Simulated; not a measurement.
# Generalised stacking fault on (111) (shuffle set) of a GaAs-GaSb solid solution (48 atoms): cheaper and dearer calculations compared

One fixed geometry of generalised stacking fault on (111) (shuffle set) of a GaAs-GaSb solid solution (48 atoms) is solved on a ladder of settings. A setting counts as converged where the r.m.s. difference of forces stays under 1 % of the r.m.s. force.

Program: an electronic-structure code. Level of theory: Kohn-Sham DFT, PBE, PAW (set soft_2), plane waves. Results are calculated unless marked as measured.

## (1) Starting point

The cell holds 48 atoms: 24 Ga, 10 Sb and 14 As. Cell: a = 8.267 Å, b = 7.159 Å, c = 20.540 Å, α = 90.0°, β = 80.3°, γ = 90.0°. It derives from GaAs and GaSb. Zinc-blende GaAs lattice (a = 5.8453 Å, the value set for the mixture), cell with z along [111], 2 x 1 x 2 periods; the third cell vector is tilted by 0.833 of 1/2[1-10] and lengthened by 0 Å, so the cell holds one fault (shuffle set); displaced by a Gaussian of 0.01 Å; 10 of 24 As sites given to Sb at random (lattice constant by Vegard's rule between GaAs and GaSb).

What the set-up can't give: The host structure and its lattice constant were typed by rule, without a check against the phase diagram. The levels lack spin–orbit coupling, which is large for the heavy elements here.

## (2) Plane-wave single point

The first run fixes the reference, at a cutoff of 420 eV.

Contents of input.yaml:

```yaml
crystal:
  lattice:
    - [8.2665, 0.0, 0.0]
    - [0.0, 7.159, 0.0]
    - [3.4444, 0.0, 20.24871]
  atoms:
    - { symbol: Ga, position: [0.36103, 0.49949, 0.93768] }
    - { symbol: Sb, position: [0.72318, 0.4992, 0.06321] }
    - { symbol: Ga, position: [0.70661, 0.83, 0.10396] }
    - { symbol: As, position: [0.65311, 0.83388, 0.2295] }
    - { symbol: Ga, position: [0.86029, 0.49954, 0.93758] }
    - { symbol: As, position: [0.225, 0.4992, 0.06177] }
    - { symbol: Ga, position: [0.20674, 0.82928, 0.10454] }
    - { symbol: As, position: [0.15464, 0.834, 0.22878] }
    - { symbol: Ga, position: [0.1089, 0.99956, 0.93837] }
    - { symbol: As, position: [0.47436, 0.99925, 0.06255] }
    - { symbol: Ga, position: [0.45787, 0.33332, 0.10376] }
    - { symbol: As, position: [0.40539, 0.3356, 0.22934] }
    - { symbol: Ga, position: [0.38596, 0.66593, 0.2709] }
    - { symbol: As, position: [0.3347, 0.66478, 0.39516] }
    - { symbol: Ga, position: [0.63911, 0.16793, 0.27045] }
    - { symbol: Sb, position: [0.58627, 0.16633, 0.39564] }
    - { symbol: Ga, position: [0.56543, 0.49978, 0.43723] }
    - { symbol: Sb, position: [0.51699, 0.49925, 0.56253] }
    - { symbol: Ga, position: [0.50164, 0.83457, 0.6035] }
    - { symbol: Sb, position: [0.44577, 0.83417, 0.7283] }
    - { symbol: Ga, position: [0.61127, 0.99944, 0.93813] }
    - { symbol: Sb, position: [0.97386, 0.00078, 0.06254] }
    - { symbol: Ga, position: [0.955, 0.33452, 0.10452] }
    - { symbol: As, position: [0.90447, 0.33382, 0.22945] }
    - { symbol: Ga, position: [0.88915, 0.6683, 0.26992] }
    - { symbol: Sb, position: [0.83488, 0.66748, 0.3962] }
    - { symbol: Ga, position: [0.13415, 0.16454, 0.27121] }
    - { symbol: As, position: [0.08709, 0.16734, 0.3957] }
    - { symbol: Ga, position: [0.06806, 0.5001, 0.43672] }
    - { symbol: As, position: [0.01613, 0.50078, 0.56304] }
    - { symbol: Ga, position: [0.99929, 0.8358, 0.60407] }
    - { symbol: As, position: [0.94638, 0.83168, 0.72965] }
    - { symbol: Ga, position: [0.31836, 0.99942, 0.43695] }
    - { symbol: As, position: [0.26507, 0.00019, 0.56227] }
    - { symbol: Ga, position: [0.24808, 0.33277, 0.604] }
    - { symbol: As, position: [0.19639, 0.33311, 0.72967] }
    - { symbol: Ga, position: [0.17694, 0.66692, 0.77153] }
    - { symbol: Sb, position: [0.12706, 0.66746, 0.89552] }
    - { symbol: Ga, position: [0.42978, 0.16802, 0.77052] }
    - { symbol: Sb, position: [0.3758, 0.16664, 0.89623] }
    - { symbol: Ga, position: [0.81696, 0.99782, 0.43705] }
    - { symbol: Sb, position: [0.76493, 0.0022, 0.56253] }
    - { symbol: Ga, position: [0.75036, 0.33333, 0.60397] }
    - { symbol: As, position: [0.69515, 0.33141, 0.72925] }
    - { symbol: Ga, position: [0.68076, 0.66722, 0.77169] }
    - { symbol: As, position: [0.62429, 0.66543, 0.89609] }
    - { symbol: Ga, position: [0.92855, 0.16662, 0.77061] }
    - { symbol: Sb, position: [0.87853, 0.16416, 0.8957] }
kpoints:
  mp_grid: { grid: [2, 2, 1] }
hamiltonian:
  xc: pbe
scf:
  occupations: { method: fermi_dirac, width: 0.05 }
output:
  forces: true
  stress: true
  populations: true
  dos:
    method: { smearing: { sigma: 0.1 } }
    de: 0.1
    projected: { site_lists: { As: [As], Ga: [Ga], Sb: [Sb] } }
  eigenvalues: true
  write_density: true
  write_potential: true
  volumetric_format: npy
```

The run is started by

```
dft run input.yaml --threads 8 --pin off --max-ram 15872MiB --backend cpu --events-out ev --progress --plain --runs-dir out
```

Numbers of over 12 decimals in the logs are rounded to 6 here.

Output:

```text
Engine: dft, aarch64-unknown-linux-gnu
Pseudopotentials: kind: paw
Pseudopotential: Ga, paw, valence charge 13, recommended cutoff 420 eV (normal), Ga.paw
Pseudopotential: Sb, paw, valence charge 15, recommended cutoff 420 eV (normal), Sb.paw
Pseudopotential: As, paw, valence charge 15, recommended cutoff 420 eV (normal), As.paw
[... 5 lines on functional and potentials left out ...]
Crystal: 48 atoms, lattice volume = 1198.316 Å³
Basis set: ecut = 420 eV, 23385 PW (Γ), exchange–correlation on 120×96×288 points (8 copies of the dense FFT grid, shifted against one another)
Bands: 404, of which v1, the nominal top of the filled ones, is band 336 counted from 1 (335 counted from 0)
Symmetry: 1 space group operations
Space group: P1 (ITA 1), of the structure as read, at distance tolerance 1.1e-4 Å
k-points: 4
[... 7 lines on functional and potentials left out ...]
Initial density: superposition of atomic densities (neutral atoms: chi_scale 0, normalization atom), corrected by the library's trained network
Initial wavefunctions: pseudopotential atomic-orbital guess
Functional: x = pbe(κ = 0.804, μ = 0.219515), c = pbe(β = 0.066725)
SCF iter   1: F=—  HF=-223631.266249 eV  |F-HF|=—  |Δ(HF+E_count)|=         —  Δρ=1.69e-3  dr2=5.69e-2  ethr=1.77e-3  ⟨swp⟩=6.0  Hψ=5874  notcnv=0  defer=2
preconditioner: auto → LDOS  [metal: Δε(μ)=0.076 eV  Ē_g=14.133 eV  σ=0.050 eV  W_gap=0.36  n_scr=308 (ndim 8)  ℏωp=22.3 eV  f_vac=0.086  D(μ)=4.56/eV (n_scr^D=8)  β→1.0]
SCF iter   2: F=—  HF=-223631.238934 eV  |F-HF|=—  |Δ(HF+E_count)|=   2.73e-2  Δρ=1.43e-3  dr2=4.96e-2  ethr=8.47e-6  ⟨swp⟩=2.0  Hψ=2982  notcnv=0  defer=214
SCF iter   3: F=—  HF=-223631.225577 eV  |F-HF|=—  |Δ(HF+E_count)|=   1.34e-2  Δρ=4.81e-4  dr2=8.61e-3  ethr=7.38e-6  ⟨swp⟩=2.0  Hψ=2472  notcnv=0  defer=214
SCF iter   4: F=—  HF=-223631.222559 eV  |F-HF|=—  |Δ(HF+E_count)|=   3.02e-3  Δρ=7.88e-5  dr2=1.47e-4  ethr=1.28e-6  ⟨swp⟩=2.0  Hψ=2415  notcnv=0  defer=214
SCF iter   5: F=—  HF=-223631.222503 eV  |F-HF|=—  |Δ(HF+E_count)|=   5.61e-5  Δρ=3.96e-5  dr2=3.67e-5  ethr=2.19e-8  ⟨swp⟩=2.0  Hψ=2748  notcnv=0  defer=214
SCF iter   6: F=—  HF=-223631.222659 eV  |F-HF|=—  |Δ(HF+E_count)|=   1.56e-4  Δρ=8.65e-6  dr2=1.45e-6  ethr=5.47e-9  ⟨swp⟩=2.0  Hψ=2588  notcnv=0  defer=166
SCF iter   7: F=—  HF=-223631.222659 eV  |F-HF|=—  |Δ(HF+E_count)|=   7.28e-8  Δρ=2.47e-6  dr2=1.16e-7  ethr=2.16e-10  ⟨swp⟩=2.0  Hψ=2748  notcnv=0  defer=166
SCF iter   8: F=-223631.222659 eV  HF=-223631.222659 eV  |F-HF|=7.01e-9  |Δ(HF+E_count)|=   4.70e-8  Δρ=8.53e-7  dr2=2.07e-8  ethr=1.49e-11  ⟨swp⟩=14.2  Hψ=12476  notcnv=0
SCF 1 converged in 8 iterations: F = -223631.222659 eV  dr2 = 2.07e-8
  greatest PAW one-centre occupation: 0.999 electrons in one spin orbital (limit 2), on the As atom at site 45 (counted from 0), in its partial waves of l = 2
SCF converged after 8 iterations
Free energy (F): -223631.222659 eV
Harris-Foulkes:  -223631.222659 eV  (|F-HF|=7.01e-9)
Internal energy: -223631.188215 eV  (E = F + TS)
E sigma→0 (E₀):  -223631.205437 eV
Entropy (-TS):   -0.034443 eV (-0.718 meV/atom)
Fermi energy:    8.206594 eV
--- Per-component energies (eV) ---
  E_band       = -6967.856549
  E_kinetic    = 6307.451145
  E_local      = -94007.732540  (includes V_loc(G=0)·N_el)
  E_nonlocal   = 4435.001502
  E_hartree    = 45675.418363
  E_xc         = -4152.969201
  E_vxc        = -3466.204872  (∫ρ·V_xc dr)
  E_paw        = -119190.236152  (= ΣΔE_a)
  E_vpaw       = -11587.201645  (= ΣTr[D̂ρ^β])
  E_aug_tail   = -0.002627  (compensation charges beyond the density's cutoff)
  E_ewald      = -62698.118704
  E_smearing   = -0.034443  (= −TS)
  E_closure    = 0.000000  (closes the sum)
  Σ components = -223631.222659   (vs F -223631.222659, Δ=0.00e0)
--- Forces (eV/Å), atoms counted from 1 ---
  atom   1  Ga     0.33977363     0.50935286     0.90267690
  atom   2  Sb     0.34831539     0.11509546    -0.84124019
  atom   3  Ga    -1.11344306     0.76926423     0.94625524
  atom   4  As     0.14202546     0.05756812    -0.13474562
  atom   5  Ga    -1.24182033     0.42038869     0.21754672
  atom   6  As     0.58462764     0.03187883    -0.08820085
  atom   7  Ga     0.80046084    -0.49905702     0.34624150
  atom   8  As     0.18304116    -0.05016344     0.02020825
  atom   9  Ga    -0.04737227    -0.08796263     0.48263368
  atom  10  As     0.51704547    -0.00335402    -0.16191905
  atom  11  Ga    -1.29839357    -0.75747672     0.60308092
  atom  12  As    -0.06979705    -0.19908355    -0.08784352
  atom  13  Ga     0.00016745     0.03681649    -0.04360702
  atom  14  As    -0.04555762     0.14002565     0.10784658
[...]
atom  47  Ga    -0.05042434    -0.07387373    -1.18978412
  atom  48  Sb    -0.17415500     0.23532096    -0.08218770
  max |Σ_I F_I| component: 2.68e-5 eV/Å
--- Stress (GPa, compression-positive) ---
        4.135818      -0.014938       0.857547
       -0.014938       3.490964      -0.047520
        0.857547      -0.047520       3.023789
  P = ⅓ Tr σ = 3.5502 GPa (35.502 kbar)
--- Band table (eV) ---
  k-point 0: bands = ["-27.2808", "-27.2795", "-27.2644", "-27.2602", [... 388 levels ...], "12.6308", "12.8446", "13.1023", "13.1399", "13.2086", "13.2290", "13.2493", "13.2857", "13.2962", "13.3699", "13.4121", "13.4851"]
[...]
--- Löwdin populations: 48 sites ---
  site symbol       q [e]
     0     Ga     13.1325
     1     Sb     14.6162
     2     Ga     13.1362
[...]
47     Sb     14.6029
  spilling = 0.001512 (of n_electrons = 672.000000)
```

Run time: 39 s. Hardware: 8 threads of Arm Neoverse V2, shared host; peak memory 8 GiB; 5 min of CPU time.

In the SCF lines HF is the Harris–Foulkes energy and dr2 the Hartree energy of the density residual, in eV; the loop may stop once dr2 is under the threshold and the program's other checks hold. Hψ counts applications of the Hamiltonian.

Numbers from this run:

| Item | Value |
| --- | --- |
| free energy | -223631.2227 eV |
| free energy per atom | -4658.9838 eV/atom |
| SCF cycles | 8 |
| pressure | 3.55 GPa |
| r.m.s. force component | 0.5162 eV/Å |
| longest force | 1.651 eV/Å |
| Fermi energy | 8.207 eV |
| levels partly filled by over 2 per cent | 3 |
| spilling of the projection | 0.001512 |

The r.m.s. force component of 0.52 eV/Å and the pressure of 3.6 GPa set the scale for the differences below.

## (3) Support functions high

The cell is solved in localised support functions. The level high gives here a grid of 48×48×108 points and a radius of 5.23 Å.

This step: Kohn-Sham DFT, PBE, PAW (set soft_2), localised support functions (high).

input.yaml, the sections that differ from step 2:

```yaml
scf:
  occupations: { method: fermi_dirac, width: 0.05 }
  eigensolver: { kind: { support_functions: { accuracy: high } } }
  mixing: { beta: 0.4 }
  max_iter: 150
output:
  forces: true
  stress: true
# crystal, kpoints, hamiltonian: as in step 2
```

Output:

```text
Warning: scf.eigensolver.kind.support_functions: disabling space-group detection — the functions' gradient is summed over unrotated k-points, so no spatial operation reduces the k-mesh or symmetrises the density; time reversal is kept, so that k and −k are solved as one point where they differ and the mesh holds both, and exact exchange and, on two spinor components, a DFT+U term hold to it where the run has them: [...]
settings of this run that can trade accuracy for cost: scf.eigensolver.kind.support_functions [...]
[...]
Crystal: 48 atoms, lattice volume = 1198.316 Å³
Basis set: ecut = 420 eV, 23385 PW (Γ), exchange–correlation on 120×120×288 points (8 copies of the dense FFT grid, shifted against one another)
Bands: 404, of which v1, the nominal top of the filled ones, is band 336 counted from 1 (335 counted from 0)
Symmetry: 1 space group operations
k-points: 4
[...]
Eigensolver: Support functions (high, 48×48×108 points, laid for a spacing of at most 0.192795 Å, radius 5.226354 Å, 0 species' potentials softened for the grid, 3 wholly corrected for its errors in the mean over positions, 3 with the egg-box correction, energy correction by stochastic trace)
[...]
SCF iter   1: F=—  HF=-223614.854486 eV  |F-HF|=—  |Δ(HF+E_count)|=         —  Δρ=3.00e-2  dr2=8.28e0  ethr=1.00e-1
[...]
SCF iter  17: F=—  HF=-223631.288945 eV  |F-HF|=—  |Δ(HF+E_count)|=   7.47e-5  Δρ=8.05e-7  dr2=7.24e-9  ethr=1.39e-12  κ⁻¹=9.0e-6(r=7)
SCF iter  18: F=-223631.289015 eV  HF=-223631.289015 eV  |F-HF|=5.24e-10  |Δ(HF+E_count)|=   7.02e-5  Δρ=6.23e-7  dr2=4.11e-9  ethr=1.08e-12
SCF 1 converged in 18 iterations: F = -223631.292162 eV  dr2 = 4.11e-9
[...]
SCF converged after 18 iterations
Stability not checked: this state was not tested for a lower state beside it, because the mixer in use, unlike msr1, does not test its closes by its own steps (another_mixer; see scf.mixing.algorithm and scf.lower_state_search)
Free energy (F): -223631.292162 eV
[...]
Internal energy: -223631.257776 eV  (E = F + TS)
E sigma→0 (E₀):  -223631.274969 eV
Entropy (-TS):   -0.034386 eV (-0.716 meV/atom)
Fermi energy:    8.206352 eV
[...]
Σ components = -223631.292162   (vs F -223631.292162, Δ=0.00e0)
--- Forces (eV/Å), atoms counted from 1 ---
  atom   1  Ga     0.33955714     0.50934302     0.90277113
  atom   2  Sb     0.34831240     0.11499965    -0.84136840
  atom   3  Ga    -1.11345073     0.76951005     0.94618982
  atom   4  As     0.14212808     0.05753684    -0.13484721
[...]
atom  48  Sb    -0.17401801     0.23525932    -0.08216860
  max |Σ_I F_I| component: 9.48e-4 eV/Å
--- Stress (GPa, compression-positive) ---
        4.135055      -0.014934       0.857484
       -0.014934       3.489864      -0.047643
        0.857483      -0.047643       3.022309
  P = ⅓ Tr σ = 3.5491 GPa (35.491 kbar)
--- Band table (eV) ---
[...]
guard bands above this table: 59 of the run's 404 bands (output.publish_guard_bands: true publishes all)
[...]
```

Run time: 4.3 min. Hardware: 8 threads; peak memory 5.2 GiB.

The program notes that the band table was not solved further than the SCF left it, the correction for the support functions is uncertain and it switched symmetry off.

Keys that differ from the reference: support_functions.accuracy = "high", scf.max_iter = 150 and scf.mixing.beta = 0.4.

Forces differ from the reference by 0.093 meV/Å r.m.s., 0.018 % of their size, well within a tolerance of 1 %; the energy by -1.4 meV/atom. It took 4.3 min and 18 cycles; the reference's time can't be set against it, since the two runs asked for unlike analyses.

## (4) Cutoff 300 eV

A lower cutoff means fewer plane waves; the question is what that does to the forces. It goes from 420 to 300 eV.

This step: Kohn-Sham DFT, PBE, PAW (set soft_2), plane waves.

input.yaml, the sections that differ from step 3:

```yaml
scf:
  occupations: { method: fermi_dirac, width: 0.05 }
output:
  forces: true
  stress: true
  populations: true
  dos:
    method: { smearing: { sigma: 0.08 } }
    de: 0.1
    projected: { site_lists: { As: [As], Ga: [Ga], Sb: [Sb] } }
  eigenvalues: true
basis:
  ecutwfc: "300 eV"
# crystal, kpoints, hamiltonian: as in step 3
```

Output:

```text
Warning: basis.ecutwfc = 300 eV is below the records' recommended 420 eV, and the density's cutoff is lower with it unless basis.ecutrho_ratio is high enough to keep the records' density cutoff: compare with a run at a higher cutoff
[...]
Crystal: 48 atoms, lattice volume = 1198.316 Å³
Basis set: ecut = 300 eV, 14167 PW (Γ), exchange–correlation on 96×90×240 points (8 copies of the dense FFT grid, shifted against one another)
Bands: 404, of which v1, the nominal top of the filled ones, is band 336 counted from 1 (335 counted from 0)
Symmetry: 1 space group operations
[...]
k-points: 4
[...]
SCF iter   1: F=—  HF=-223626.454651 eV  |F-HF|=—  |Δ(HF+E_count)|=         —  Δρ=2.38e-3  dr2=6.53e-2  ethr=1.77e-3  ⟨swp⟩=6.0  Hψ=6303  notcnv=0  defer=2
[...]
SCF iter   8: F=-223626.287438 eV  HF=-223626.287438 eV  |F-HF|=5.30e-9  |Δ(HF+E_count)|=   3.75e-7  Δρ=1.57e-6  dr2=4.65e-8  ethr=1.49e-11  ⟨swp⟩=10.2  Hψ=7584  notcnv=0
SCF 1 converged in 8 iterations: F = -223626.287438 eV  dr2 = 4.65e-8
[...]
SCF converged after 8 iterations
Free energy (F): -223626.287438 eV
[...]
Internal energy: -223626.252163 eV  (E = F + TS)
E sigma→0 (E₀):  -223626.269801 eV
Entropy (-TS):   -0.035276 eV (-0.735 meV/atom)
Fermi energy:    8.203046 eV
[...]
--- Forces (eV/Å), atoms counted from 1 ---
  atom   1  Ga     0.34784186     0.50795116     0.89465988
  atom   2  Sb     0.34121604     0.11504433    -0.82465563
  atom   3  Ga    -1.11280232     0.76352885     0.94449149
  atom   4  As     0.14119084     0.05782131    -0.13202171
  atom   5  Ga    -1.23249476     0.42003429     0.20751486
  atom   6  As     0.58198478     0.03410175    -0.08296667
  atom   7  Ga     0.80063272    -0.50149029     0.34964156
  atom   8  As     0.18079201    -0.04997513     0.02131309
  atom   9  Ga    -0.04421454    -0.08746461     0.47098718
  atom  10  As     0.51327840    -0.00239757    -0.15707727
  atom  11  Ga    -1.29305286    -0.75405781     0.60125638
  atom  12  As    -0.06693984    -0.19488128    -0.08551121
  atom  13  Ga     0.00014404     0.03448124    -0.04440861
  atom  14  As    -0.04586782     0.13754763     0.10704791
[...]
atom  47  Ga    -0.05086344    -0.07281016    -1.19044719
  atom  48  Sb    -0.17214307     0.23145087    -0.08344757
  max |Σ_I F_I| component: 1.19e-5 eV/Å
--- Stress (GPa, compression-positive) ---
        4.211761      -0.014366       0.842099
       -0.014366       3.570816      -0.050973
        0.842099      -0.050973       3.082338
  P = ⅓ Tr σ = 3.6216 GPa (36.216 kbar)
--- Band table (eV) ---
[...]
--- Löwdin populations: 48 sites ---
  site symbol       q [e]
     0     Ga     13.1329
     1     Sb     14.6148
     2     Ga     13.1365
[...]
47     Sb     14.6013
  spilling = 0.001511 (of n_electrons = 672.000000)
```

Elapsed: 23 s, on 8 threads; peak memory 5.2 GiB.

The program notes that the cutoff lies under the one recommended for these potentials.

Forces differ from the reference by 3.8 meV/Å r.m.s., 0.74 % of their size, within a tolerance of 1 %; the energy by +103 meV/atom and the pressure by +0.071 GPa. The setting is coarser than the default on purpose.

[end of part 1 of 3]

[Logs are printed without paths, hosts, clocks, repeated set-up lines and the standing remarks that a program may print on its own settings, such as how far it seeks lower states.]

[Hosts, paths, dates, database ids (printed as entryN), source tags and the programs' standing remarks are cut or masked in the printed files.]
